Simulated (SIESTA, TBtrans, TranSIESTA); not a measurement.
# Green-function transport: In chain with one C atom in line

A study of how the conductance of In chain with one C atom in line changes with the level of theory. The current runs along the third cell vector; the first and last atoms are layers of the leads.

Main program and level: SIESTA 5.4.2, TranSIESTA 5.4.2 and TBtrans 5.4.2; PBE, numerical atomic orbitals (DZP), PseudoDojo norm-conserving files converted to PSML; other levels are named step by step, in the first sound run; inputs show where later runs differ.

**1. Starting point**

The cell holds 11 atoms: 10 In and 1 C. Cell: a = 9.000 Å, b = 9.000 Å, c = 30.641 Å, α = 90.0°, β = 90.0°, γ = 90.0°. Regions: left electrode layer, 3 atoms (3 In); scattering region, 5 atoms (4 In and 1 C); right electrode layer, 3 atoms (3 In). Vacuum lies along a and b. The structure's axis is c.

As a file:

```xyz
11
Lattice="9.0000 0.0000 0.0000 0.0000 9.0000 0.0000 0.0000 0.0000 30.6414" Properties=species:S:1:pos:R:3
In    4.5000    4.5000    1.4750
In    4.5000    4.5000    4.4250
In    4.5000    4.5000    7.3750
In    4.5000    4.5000   10.3250
In    4.5000    4.5000   13.2750
C     4.5000    4.5000   15.3207
In    4.5000    4.5000   17.3664
In    4.5000    4.5000   20.3164
In    4.5000    4.5000   23.2664
In    4.5000    4.5000   26.2164
In    4.5000    4.5000   29.1664
```

**2. Bulk run of the lead**

The half-infinite leads enter through self-energies, which come from the Hamiltonian of one bulk principal layer. This run also gives the lead's Fermi level, to which the junction is matched.

File ELEC.fdf:

```
SystemLabel ELEC
NumberOfAtoms 3
NumberOfSpecies 2
%block ChemicalSpeciesLabel
  1 49 In
  2 6 C
%endblock ChemicalSpeciesLabel
LatticeConstant 1.0 Ang
%block LatticeVectors
  9.000000 0.000000 0.000000
  0.000000 9.000000 0.000000
  0.000000 0.000000 8.850000
%endblock LatticeVectors
AtomicCoordinatesFormat Ang
%block AtomicCoordinatesAndAtomicSpecies
  4.500000 4.500000 1.475000 1
  4.500000 4.500000 4.425000 1
  4.500000 4.500000 7.375000 1
%endblock AtomicCoordinatesAndAtomicSpecies
XC.Functional GGA
XC.Authors PBE
PAO.BasisSize DZP
PAO.EnergyShift 0.01 Ry
PAO.SplitNorm 0.15
Mesh.Cutoff 250 Ry
ElectronicTemperature 300 K
Spin non-polarized
MaxSCFIterations 200
SCF.MustConverge true
SCF.DM.Tolerance 0.0001
SCF.H.Tolerance 0.001 eV
SCF.Mixer.Method Pulay
SCF.Mixer.Weight 0.1
SCF.Mixer.History 10
WriteMullikenPop 1
%block kgrid.MonkhorstPack
  1 0 0 0.0
  0 1 0 0.0
  0 0 34 0.0
%endblock kgrid.MonkhorstPack
Diag.ParallelOverK true
TS.HS.Save true
```

Command:

```sh
$ OMP_NUM_THREADS=1 mpirun -n 2 siesta ELEC.fdf > dzp.lead.out
```

Log:

```text
[set-up: chosen lines alone; mixer, timer, moment and ruler lines and repeats of a warning are left out throughout]
                           *  WELCOME TO SIESTA  *
reinit: Reading from file ELEC.fdf
reinit: System Label: ELEC
Semicore shell(s) with 10 electrons included in the valence for In
%block PAO.Basis                 # Define Basis set
# WARNING: This information might be incomplete!
In                    4                    # Species label, number of l-shells
 n=5   0   2                         # n, l, Nzeta
   6.130      4.466
   1.000      1.000
 n=5   1   2                         # n, l, Nzeta
   8.345      6.217
   1.000      1.000
 n=4   2   1                         # n, l, Nzeta
   3.597
   1.000
 n=5   2   1                         # n, l, Nzeta
   8.345
   1.000
C                     2                    # Species label, number of l-shells
 n=2   0   2                         # n, l, Nzeta
   4.484      3.048
   1.000      1.000
 n=2   1   2 P   1                   # n, l, Nzeta, Polarization, NzetaPol
   5.436      3.692
   1.000      1.000
%endblock PAO.Basis
siesta: System type = chain
initatomlists: Number of atoms, orbitals, and projectors:      3    54    54
redata: Spin configuration                          = none
redata: Mesh Cutoff                                 =   250.0000 Ry
redata: Max. number of SCF Iter                     =      200
Total number of electrons:    39.000000
siesta: k-grid: Number of k-points = 18
Attempting to read DM from file... Failed...
InitMesh: MESH = 90 x 90 x 90 = 729000
InitMesh: Mesh cutoff (required, used) =   250.000   276.377 Ry
[...]
iscf     Eharris(eV)        E_KS(eV)     FreeEng(eV)     dDmax    Ef(eV) dHmax(eV)
   scf:    1    -5420.057316    -5417.479742    -5417.495889  1.005321 -2.890568  2.752802
   scf:    2    -5417.592046    -5417.536656    -5417.553728  0.013299 -2.950354  2.347278
   scf:    3    -5417.794392    -5417.682899    -5417.699506  0.066799 -3.266799  0.216751
   scf:    4    -5417.681399    -5417.682838    -5417.699871  0.013724 -3.313941  0.290485
   scf:    5    -5417.687239    -5417.685284    -5417.701737  0.008960 -3.247076  0.004113
   scf:    6    -5417.685169    -5417.685230    -5417.701706  0.001023 -3.253702  0.038081
   scf:    7    -5417.685343    -5417.685291    -5417.701737  0.001127 -3.246104  0.000205
   scf:    8    -5417.685290    -5417.685290    -5417.701737  0.000012 -3.246141  0.000552
SCF Convergence by DM+H criterion
max |DM_out - DM_in|         :     0.0000121454
max |H_out - H_in|      (eV) :     0.0005522032
SCF cycle converged after 8 iterations
[...]
siesta: E_KS(eV) =            -5417.6853
[...]
Max    0.000000    constrained
[...]
siesta: Final energy (eV):
siesta:  Band Struct. =    -589.608683
siesta:       Kinetic =    3422.247604
siesta:       Hartree =    3425.151926
siesta:         Edftu =       0.000000
siesta:       Eso     =       0.000000
siesta:    Ext. field =       0.000000
siesta:         Exch. =   -1536.921609
siesta:         Corr. =     -95.697169
siesta:     Bulk bias =       0.000000
siesta:   Exch.-corr. =   -1632.618778
siesta:  Ion-electron =   -9922.664738
siesta:       Ion-ion =    -709.801305
siesta:       Ekinion =       0.000000
siesta: D3 dispersion =       0.000000
siesta:         Total =   -5417.685290
siesta:         Fermi =      -3.246141
[...]
WARNING: BASIS_ENTHALPY and BASIS_HARRIS_ENTHALPY files are deprecated. They will be removed in future releases.
[...]
Mulliken Atomic Populations:
Atom #   charge [q] valence [e]  Species
     1     0.000000   13.000000  In
     2     0.000000   13.000000  In
     3    -0.000000   13.000000  In
--------------------
 Total     0.000000
[...]
Job completed
Job completed
```

Wall time 6.3 s (2 MPI ranks of Arm Neoverse V2, shared host); peak memory 0.47 GiB.

This step gave:

```
free energy                                    : -5417.7017 eV
Fermi energy                                   : -3.246 eV
orbitals                                       : 54
largest coupling past the next principal layer : 0 eV
```

SIESTA lists orbital radii in bohr. The longest on the lead's atoms, 8.35 bohr, is 4.42 Å, so two such orbitals overlap up to 8.83 Å; the nearest atoms of layers two apart are 11.80 Å apart. The projectors of the pseudopotentials let the Hamiltonian reach a little farther than the overlap.

The open system couples each principal layer to its neighbours alone. The stored Hamiltonian has no element past the next layer.

**3. Self-consistent junction, 0 V, case PBE, DZP**

This step: PBE, numerical atomic orbitals (DZP), PseudoDojo norm-conserving files converted to PSML; open system by non-equilibrium Green functions (TranSIESTA 5.4.2).

Now the junction itself. A periodic cycle gives a start, then the density is found from Green functions with open boundaries, summed on a complex contour that starts below the deepest valence shell.

File DEV.fdf:

```
SystemLabel DEV
NumberOfAtoms 11
NumberOfSpecies 2
%block ChemicalSpeciesLabel
  1 49 In
  2 6 C
%endblock ChemicalSpeciesLabel
LatticeConstant 1.0 Ang
%block LatticeVectors
  9.000000 0.000000 0.000000
  0.000000 9.000000 0.000000
  0.000000 0.000000 30.641400
%endblock LatticeVectors
AtomicCoordinatesFormat Ang
%block AtomicCoordinatesAndAtomicSpecies
  4.500000 4.500000 1.475000 1
  4.500000 4.500000 4.425000 1
  4.500000 4.500000 7.375000 1
  4.500000 4.500000 10.325000 1
  4.500000 4.500000 13.275000 1
  4.500000 4.500000 15.320700 2
  4.500000 4.500000 17.366400 1
  4.500000 4.500000 20.316400 1
  4.500000 4.500000 23.266400 1
  4.500000 4.500000 26.216400 1
  4.500000 4.500000 29.166400 1
%endblock AtomicCoordinatesAndAtomicSpecies
XC.Functional GGA
XC.Authors PBE
PAO.BasisSize DZP
PAO.EnergyShift 0.01 Ry
PAO.SplitNorm 0.15
Mesh.Cutoff 250 Ry
ElectronicTemperature 300 K
Spin non-polarized
MaxSCFIterations 200
SCF.MustConverge true
SCF.DM.Tolerance 0.002
SCF.H.Tolerance 0.03 eV
TS.SCF.DM.Tolerance 0.0001
TS.SCF.H.Tolerance 2.205e-04 Ry
SCF.Mixer.Method Pulay
SCF.Mixer.Weight 0.1
SCF.Mixer.History 10
WriteMullikenPop 1
%block kgrid.MonkhorstPack
  1 0 0 0.0
  0 1 0 0.0
  0 0 5 0.0
%endblock kgrid.MonkhorstPack
%block TS.Elecs
  Left
  Right
%endblock TS.Elecs
%block TS.Elec.Left
  HS ELEC.TSHS
  chemical-potential Left
  semi-inf-direction -A3
  electrode-position 1
  bulk true
  Eta 0.0001 eV
  Out-of-core true
  tbt.Out-of-core false
%endblock TS.Elec.Left
%block TS.Elec.Right
  HS ELEC.TSHS
  chemical-potential Right
  semi-inf-direction +A3
  electrode-position end -1
  bulk true
  Eta 0.0001 eV
  Out-of-core true
  tbt.Out-of-core false
%endblock TS.Elec.Right
%block TS.ChemPots
  Left
  Right
%endblock TS.ChemPots
%block TS.ChemPot.Left
  mu V/2
  contour.eq
    begin
      C-Left
      T-Left
    end
%endblock TS.ChemPot.Left
%block TS.Contour.C-Left
  part circle
  from -40.0 eV + V/2 to -10 kT + V/2
  points 25
  method g-legendre
%endblock TS.Contour.C-Left
%block TS.Contour.T-Left
  part tail
  from prev to inf
  points 10
  method g-fermi
%endblock TS.Contour.T-Left
%block TS.ChemPot.Right
  mu -V/2
  contour.eq
    begin
      C-Right
      T-Right
    end
%endblock TS.ChemPot.Right
%block TS.Contour.C-Right
  part circle
  from -40.0 eV - V/2 to -10 kT - V/2
  points 25
  method g-legendre
%endblock TS.Contour.C-Right
%block TS.Contour.T-Right
  part tail
  from prev to inf
  points 10
  method g-fermi
%endblock TS.Contour.T-Right
TS.Elecs.Neglect.Principal true
TS.Contours.Eq.Pole 2.5 eV
%block TS.Contours.nEq
  neq
%endblock TS.Contours.nEq
%block TS.Contour.nEq.neq
  part line
  from -|V|/2 - 5 kT to |V|/2 + 5 kT
  delta 0.02 eV
  method mid-rule
%endblock TS.Contour.nEq.neq
SaveElectrostaticPotential true
DM.UseSaveDM true
SolutionMethod transiesta
TS.Voltage 0 eV
TS.SCF.dQ.Converge false
TS.Contours.nEq.Eta 0.005 eV
```

Command:

```sh
$ OMP_NUM_THREADS=1 mpirun -n 2 siesta DEV.fdf > dzp.scf0.out
```

Log:

```text
[set-up: chosen lines alone; mixer, timer, moment and ruler lines and repeats of a warning are left out throughout]
                           *  WELCOME TO SIESTA  *
reinit: Reading from file DEV.fdf
reinit: System Label: DEV
Semicore shell(s) with 10 electrons included in the valence for In
# WARNING: This information might be incomplete!
siesta: System type = chain
initatomlists: Number of atoms, orbitals, and projectors:     11   193   188
redata: Spin configuration                          = none
redata: Mesh Cutoff                                 =   250.0000 Ry
redata: Max. number of SCF Iter                     =      200
Total number of electrons:   134.000000
siesta: k-grid: Number of k-points = 3
ts: Voltage                                         =    0.0000 Volts
ts: Electronic temperature                          =  300.000000 K
ts: Solution method                                 =    BTD
ts:           >> Electrodes <<
ts: >> Left
ts:   Semi-infinite direction for electrode         = negative wrt. E3
ts:   Chemical shift                                =    0.000000 eV
ts:   Electronic temperature                        =  300.000000 K
ts:   Bulk H, S in electrode region                 =    T
ts: >> Right
ts:   Semi-infinite direction for electrode         = positive wrt. E3
ts:   Chemical shift                                =    0.000000 eV
ts:   Electronic temperature                        =  300.000000 K
ts:   Bulk H, S in electrode region                 =    T
ts:            >> Residual contour <<
ts:    Number of poles                              =   16
ts:          >> Equilibrium contour <<
 Left principal cell is perfect!
 Right principal cell is perfect!
Attempting to read DM, EDM from TSDE file... Failed...
Attempting to read DM from file... Failed...
transiesta: Initialization run using siesta
InitMesh: MESH = 90 x 90 x 300 = 2430000
InitMesh: Mesh cutoff (required, used) =   250.000   264.928 Ry
[...]
iscf     Eharris(eV)        E_KS(eV)     FreeEng(eV)     dDmax    Ef(eV) dHmax(eV)
   scf:    1   -18169.897298   -18200.171157   -18200.233463  1.058085 -2.905544 26.869273
   scf:    2   -18224.269546   -18215.479498   -18215.558777  0.204871 -2.980330  8.345228
   scf:    3   -18215.819277   -18218.029171   -18218.099662  0.233700 -3.079363  2.554065
   scf:    4   -18216.274836   -18218.149481   -18218.222599  0.082568 -3.009535  5.718986
   scf:    5   -18217.952817   -18218.201994   -18218.275637  0.043059 -3.056196  4.347907
   scf:    6   -18158.152502   -18199.564980   -18199.623109  0.388934 -3.190516 28.959571
   scf:    7   -18217.683065   -18218.786110   -18218.852949  0.296677 -3.355641  2.680151
   scf:    8   -18218.759780   -18218.842387   -18218.907921  0.034249 -3.356689  3.190565
   scf:    9   -18217.794304   -18218.418613   -18218.485055  0.046725 -3.379696  5.873586
   scf:   10   -18219.200501   -18218.972562   -18219.036488  0.040107 -3.349125  1.446139
   scf:   11   -18218.978221   -18218.975415   -18219.039576  0.000662 -3.348582  1.442372
   scf:   12   -18219.002943   -18218.990544   -18219.054001  0.004529 -3.347546  1.049126
   scf:   13   -18219.111084   -18219.060887   -18219.125451  0.012886 -3.345672  0.537033
   scf:   14   -18219.096982   -18219.086271   -18219.153468  0.006654 -3.347377  0.548682
   scf:   15   -18219.097076   -18219.094290   -18219.162968  0.004299 -3.344312  0.230554
   scf:   16   -18219.094822   -18219.095128   -18219.164112  0.001682 -3.342432  0.008384
SCF Convergence by DM+H criterion
max |DM_out - DM_in|         :     0.0016819776
max |H_out - H_in|      (eV) :     0.0083844227
SCF cycle converged after 16 iterations
[...]
*  WELCOME TO TRANSIESTA  *
[...]
transiesta: Charge distribution, target =    134.00000
Total charge                  [Q]  :    134.00000
Device                        [D]  :     55.19457
Left                          [E1] :    38.20453
Left                 / device [C1] :     0.77932
Right                         [E2] :    38.20453
Right                / device [C2] :     0.77931
Other                         [O]  :      0.83774
Excess charge                [dQ]  :  2.84217E-14
ts-q:         D        E1        C1        E2        C2         dQ
ts-q:    55.228    38.205     0.800    38.205     0.800  0.739E-01
[...]
iscf     Eharris(eV)        E_KS(eV)     FreeEng(eV)     dDmax    Ef(eV) dHmax(eV)
ts-scf:    1   -22645.479045   -22644.326719   -22644.326719  0.048783 -3.342432  0.533731
ts-q:    55.208    38.205     0.773    38.205     0.773  0.846E-03
ts-scf:    2   -22642.952488   -22643.646344   -22643.646344  0.030718 -3.342432  0.221984
ts-q:    55.262    38.205     0.776    38.205     0.776  0.598E-01
ts-scf:    3   -22643.929624   -22643.793741   -22643.793741  0.007934 -3.342432  0.220681
ts-q:    55.231    38.205     0.765    38.205     0.765  0.715E-02
ts-scf:    4   -22643.138359   -22643.466348   -22643.466348  0.010170 -3.342432  0.058451
ts-q:    55.234    38.205     0.763    38.205     0.763  0.729E-02
ts-scf:    5   -22643.393468   -22643.429973   -22643.429973  0.002488 -3.342432  0.020696
ts-q:    55.233    38.205     0.764    38.205     0.764  0.842E-02
ts-scf:    6   -22643.428889   -22643.429476   -22643.429476  0.001581 -3.342432  0.008403
ts-q:    55.233    38.205     0.764    38.205     0.764  0.795E-02
ts-scf:    7   -22643.419883   -22643.424671   -22643.424671  0.000291 -3.342432  0.007142
ts-q:    55.231    38.205     0.763    38.205     0.763  0.356E-02
ts-scf:    8   -22643.339923   -22643.382235   -22643.382235  0.001245 -3.342432  0.026206
ts-q:    55.232    38.205     0.764    38.205     0.764  0.746E-02
ts-scf:    9   -22643.450389   -22643.416411   -22643.416411  0.001468 -3.342432  0.005184
ts-q:    55.232    38.205     0.764    38.205     0.764  0.791E-02
ts-scf:   10   -22643.423157   -22643.419794   -22643.419794  0.000179 -3.342432  0.002055
ts-q:    55.232    38.205     0.764    38.205     0.764  0.734E-02
ts-scf:   11   -22643.411407   -22643.415588   -22643.415588  0.000178 -3.342432  0.004626
ts-q:    55.232    38.205     0.765    38.205     0.765  0.826E-02
ts-scf:   12   -22643.430604   -22643.423117   -22643.423117  0.000320 -3.342432  0.000132
ts-q:    55.232    38.205     0.765    38.205     0.765  0.824E-02
ts-scf:   13   -22643.422746   -22643.422931   -22643.422931  0.000008 -3.342432  0.000023
SCF Convergence by DM+H criterion
max |DM_out - DM_in|         :     0.0000084584
max |H_out - H_in|      (eV) :     0.0000225469
     Q(TS) - Q(dev)          :     0.0082408880
SCF cycle converged after 13 iterations
[...]
siesta: E_KS(eV) =           -18219.3855
[...]
Max    0.368081    constrained
[...]
Max    0.368081    constrained
[...]
transiesta: Charge distribution, target =    134.00000
Total charge                  [Q]  :    134.00824
Device                        [D]  :     55.23236
Left                          [E1] :    38.20453
Left                 / device [C1] :     0.76454
Right                         [E2] :    38.20453
Right                / device [C2] :     0.76454
Other                         [O]  :      0.83774
Excess charge                [dQ]  :  8.24089E-03
[...]
siesta: Final energy (eV):
siesta:  Band Struct. =   -2005.668693
siesta:       Kinetic =   11502.890418
siesta:       Hartree =   11664.160376
siesta:         Edftu =       0.000000
siesta:       Eso     =       0.000000
siesta:    Ext. field =       0.000000
siesta:         Exch. =   -5172.740463
siesta:         Corr. =    -323.648578
siesta:     Bulk bias =       0.000000
siesta:   Exch.-corr. =   -5496.389041
siesta:  Ion-electron =  -33646.408686
siesta:       Ion-ion =   -2243.638519
siesta:       Ekinion =       0.000000
siesta: D3 dispersion =       0.000000
siesta:         Total =  -18219.385453
ts:         E-dN  =       0.000000
ts:     Band Stru =    -829.306887
ts:       Kinetic =    4660.462228
ts:      Ion-elec =  -31228.017975
ts:         Total =  -22643.422931
siesta:         Fermi =      -3.342432
siesta: Atomic forces (eV/Ang):
siesta:      1    0.000000    0.000000   -0.016841
siesta:      2    0.000000   -0.000000   -0.092706
siesta:      3    0.000000    0.000000    0.016115
siesta:      4    0.000000    0.000000    0.194644
siesta:      5   -0.000000   -0.000000    0.368079
siesta:      6    0.000000    0.000000    0.000000
siesta:      7    0.000000    0.000000   -0.368081
siesta:      8    0.000000    0.000000   -0.194640
siesta:      9    0.000000    0.000000   -0.016112
siesta:     10    0.000000    0.000000    0.092708
siesta:     11    0.000000    0.000000    0.016834
siesta: ----------------------------------------
siesta:    Tot    0.000000    0.000000   -0.000000
[...]
WARNING: BASIS_ENTHALPY and BASIS_HARRIS_ENTHALPY files are deprecated. They will be removed in future releases.
[...]
Mulliken Atomic Populations:
Atom #   charge [q] valence [e]  Species
     1     0.000120   12.999880  In
     2    -0.003315   13.003315  In
     3    -0.002478   13.002478  In
     4     0.006964   12.993036  In
     5     0.136611   12.863389  In
     6    -0.284046    4.284046  C
     7     0.136610   12.863390  In
     8     0.006963   12.993037  In
     9    -0.002477   13.002477  In
    10    -0.003313   13.003313  In
    11     0.000121   12.999879  In
--------------------
 Total    -0.008241
[...]
dhscf: Vacuum level (max, mean) =    0.773942    0.096198 eV
[...]
Job completed
Job completed
```

Elapsed: 47 s, on 2 MPI ranks; peak memory 0.81 GiB.

This step gave:

```yaml
orbitals: 193
excess_charge_of_the_open_region: 0.00824 e
```

The open region is not held to a fixed charge; it ends 0.0082 electron over neutrality, which is small.

(Part 1 of 3 ends here.)

[Logs are printed without paths, hosts, clocks, repeated set-up lines and the standing remarks that a program may print on its own settings, such as how far it seeks lower states.]

[Hosts, paths, dates, database ids (printed as entryN), source tags and the programs' standing remarks are cut or masked in the printed files.]

[The hand estimate by Mott's formula is printed only where it lies within 25 % of the full integral.]
